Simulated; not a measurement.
Computed results, one entry a study.

### TaSiPd in the AlB2 type: Migdal–Eliashberg transition temperature

Symmetry: P-6m2, No. 187, hexagonal system. Conventional cell: a = 4.257 Å, b = 4.257 Å, c = 2.924 Å, α = 90.00°, β = 90.00°, γ = 120.00°. Nearest to Ta lie 6 Pd at 2.86 Å and 6 Si at 2.86 Å and 2 Ta at 2.92 Å. Nearest to Si lie 3 Pd at 2.46 Å and 6 Ta at 2.86 Å. Nearest to Pd lie 3 Si at 2.46 Å and 6 Ta at 2.86 Å. Farther neighbours are not listed.

```
method                                 : DFT PBE, scalar-relativistic, plane waves, PAW; PAW set soft_1
program                                : unnamed code
settings of one run                    : cutoff 420 eV, 9×9×9 k-mesh, Methfessel-Paxton occupations, smearing width 0.2 eV, 12×12×16 scattering mesh, 3×3×3 q-mesh, PAW set soft 1
cost                                   : 9 runs, 20 min in all on 4 threads of Intel Xeon Platinum 8259CL at 2.50GHz (Skylake/Cascade Lake), shared host (the runs of this entry)
notes                                  : The structure was built from a prototype and need not be the compound’s stable phase. The resistivity is not converged: the component that moves most changes by 42 % between the two finest meshes at 300 K. No spin–orbit coupling, which matters for Ta. The structure is a hand-built model. By the run’s own test λ is not converged in the fine mesh: it moves by 5 % between the two finest. The run’s transport test calls it not converged in the mesh; ρ(300 K) moves by 42 % in the component that moves most. The compound is a prototype filled by a generator; whether it can be made, and whether it orders so, was not tested. [rest of the remark cut]
meshes                                 : q 3×3×3, k 9×9×9, scattering 12×12×16
coupling constant λ                    : 0.761
log mean phonon energy ħω_log          : 13.4 meV
Allen–Dynes Tc at μ* = 0.1             : 6.87 K
Allen–Dynes Tc at μ* = 0.13            : 5.43 K
anisotropic Eliashberg Tc at μ* = 0.1  : 6.41 K
anisotropic Eliashberg Tc at μ* = 0.13 : 4.94 K
```

In the last run (PBE, q 3×3×3, k 9×9×9, scattering 12×12×16), with λ = 0.76 and ħω_log = 13.4 meV, Tc at μ* = 0.13 is 5.2 K by McMillan's formula, 5.4 K by Allen and Dynes's and 4.9 K by the anisotropic Eliashberg equations. Raising μ* from 0.10 to 0.16 lowers the Allen–Dynes value from 6.9 to 4.1 K.

[Logs are printed without paths, hosts, clocks, repeated set-up lines and the standing remarks that a program may print on its own settings, such as how far it seeks lower states.]

[Hosts, paths, dates, database ids (printed as entryN), source tags and the programs' standing remarks are cut or masked in the printed files.]
